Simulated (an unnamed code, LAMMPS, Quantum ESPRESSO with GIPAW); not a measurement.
# From local structure to NMR parameters in B16K2O25

The model is a borate glass of 43 atoms, B16K2O25, relaxed by DFT.

| atom | surroundings | further | mean bond (Å) | bridge angle (°) |
| --- | --- | --- | --- | --- |
| B1 | B[3] | next 3 B | 1.374 | 137 |
| B2 | B[3] | next 3 B | 1.375 | 141 |
| B3 | B[3] | next 3 B | 1.374 | 143 |
| B4 | B[3] | next 3 B | 1.378 | 133 |
| B5 | B[3] | next 3 B | 1.381 | 124 |
| B6 | B[3] | next 3 B | 1.377 | 131 |
| B7 | B[3] | next 3 B | 1.377 | 140 |
| B8 | B[3] | next 3 B | 1.377 | 137 |
| B9 | B[4] | next 4 B | 1.479 | 127 |
| B10 | B[3] | next 3 B | 1.377 | 136 |
| B11 | B[3] | next 3 B | 1.372 | 141 |
| B12 | B[4] | next 4 B | 1.480 | 138 |
| B13 | B[3] | next 3 B | 1.375 | 133 |
| B14 | B[3] | next 3 B | 1.374 | 126 |
| B15 | B[3] | next 3 B | 1.378 | 130 |
| B16 | B[3] | next 3 B | 1.376 | 134 |
| K17 | K[5] | - | 2.766 | - |
| K18 | K[6] | - | 2.854 | - |

**Question.** What NMR parameters does DFT with PBE give for these sites (GIPAW shieldings, PAW field gradients)?

To turn shieldings into shifts, lines fitted to measured solids are used. 11B: δ = (94.1 − σ) / 0.982, zero at BF3·OEt2, fitted to 4 measured sites in BN, Ca(BH4)2, CaB2Si2O8 and Na2Al2B2O7, with a scatter of 0.19 ppm (standard error over the points kept). Those crystals were relaxed in atoms and cell by the unnamed code on the PAW set used for this model (soft_1). The σ that goes into the line is σ_iso plus the shape term of a spherical sample, 6.9 ppm here. NaBH4 (an ordered model of a disordered phase, 8 ppm off the line) was left out of the boron fit.

σ_iso holds no macroscopic shape term. C_Q is for 11B and 39K.

| atom | σ_iso (ppm) | span (ppm) | δ_iso (ppm) | C_Q (MHz) | η_Q |
| --- | --- | --- | --- | --- | --- |
| B1 | 74.6 | 20.4 | 12.8 | 2.55 | 0.12 |
| B2 | 79.2 | 29.8 | 8.2 | 2.13 | 0.39 |
| B3 | 77.8 | 19.0 | 9.6 | 2.21 | 0.22 |
| B4 | 76.2 | 14.7 | 11.2 | 2.42 | 0.08 |
| B5 | 71.5 | 38.9 | 16.0 | 2.54 | 0.48 |
| B6 | 71.0 | 25.1 | 16.4 | 2.74 | 0.33 |
| B7 | 77.0 | 40.6 | 10.3 | 2.24 | 0.50 |
| B8 | 74.5 | 10.8 | 12.9 | 2.48 | 0.07 |
| B9 | 88.0 | 6.9 | -0.8 | 0.23 | 0.36 |
| B10 | 75.9 | 35.6 | 11.5 | 2.38 | 0.35 |
| B11 | 75.7 | 10.1 | 11.7 | 2.38 | 0.19 |
| B12 | 90.1 | 4.5 | -2.9 | 0.20 | 0.93 |
| B13 | 73.5 | 12.7 | 14.0 | 2.56 | 0.12 |
| B14 | 73.8 | 12.6 | 13.7 | 2.55 | 0.05 |
| B15 | 72.5 | 19.4 | 14.9 | 2.42 | 0.38 |
| B16 | 74.1 | 32.5 | 13.3 | 2.30 | 0.46 |
| K17 | 1221.5 | 46.6 | - | -5.12 | 0.77 |
| K18 | 1220.6 | 56.5 | - | 3.82 | 0.99 |

Higher coordination shields B: the mean shift drops by 14 ppm for each further neighbour. Planar BO3 has the far larger coupling (P_Q 2.5 against 0.2 MHz), which broadens its line and pulls it towards the narrow BO4 line, the more so the weaker the magnet. Over the 14 sites of class B[3], δ_iso falls with the mean bridging angle, by 0.33 ppm for each degree (correlation -0.79). A cell this small, quenched at 100 K/ps, samples local units but gives no reliable shares of them. Strain and the lack of motion tend to raise the couplings of tetrahedral and modifier sites above measured ones. The response used a single k-point, (¼, ¼, ¼). In tests on three oxide cells of about 25 atoms that left errors of 1 to 3.5 ppm on Si and Al, under 1 ppm on B, Li and H and 5 to 12 ppm on O (r.m.s., against a shifted 2×2×2 mesh); other nuclei were not tested. Spans missed by up to 10 ppm on Si and Al and by tens of ppm on O, so none are given for anions.

Measured cost of this study's runs, whether or not they are used above (PBE, K2B16O25, 43 atoms), on shared hosts:

| program | run | k-mesh | cutoff | hardware | wall time |
| --- | --- | --- | --- | --- | --- |
| unnamed code | SCF and fields at the nuclei | 2×2×2 | 420 eV | 4 threads of Arm Neoverse V1 | 27 s |

Each time is that of one step. Some steps read the files of earlier runs, which need not all be listed here.

[Hosts, paths, dates, database ids (printed as entryN), source tags and the programs' standing remarks are cut or masked in the printed files.]

[Where a shifted k mesh is named, it is that of the shielding runs; field gradients and relaxations by the unnamed code can have run on the unshifted mesh.]

[This study's Quantum ESPRESSO runs used a patched development version (8.0dev).]
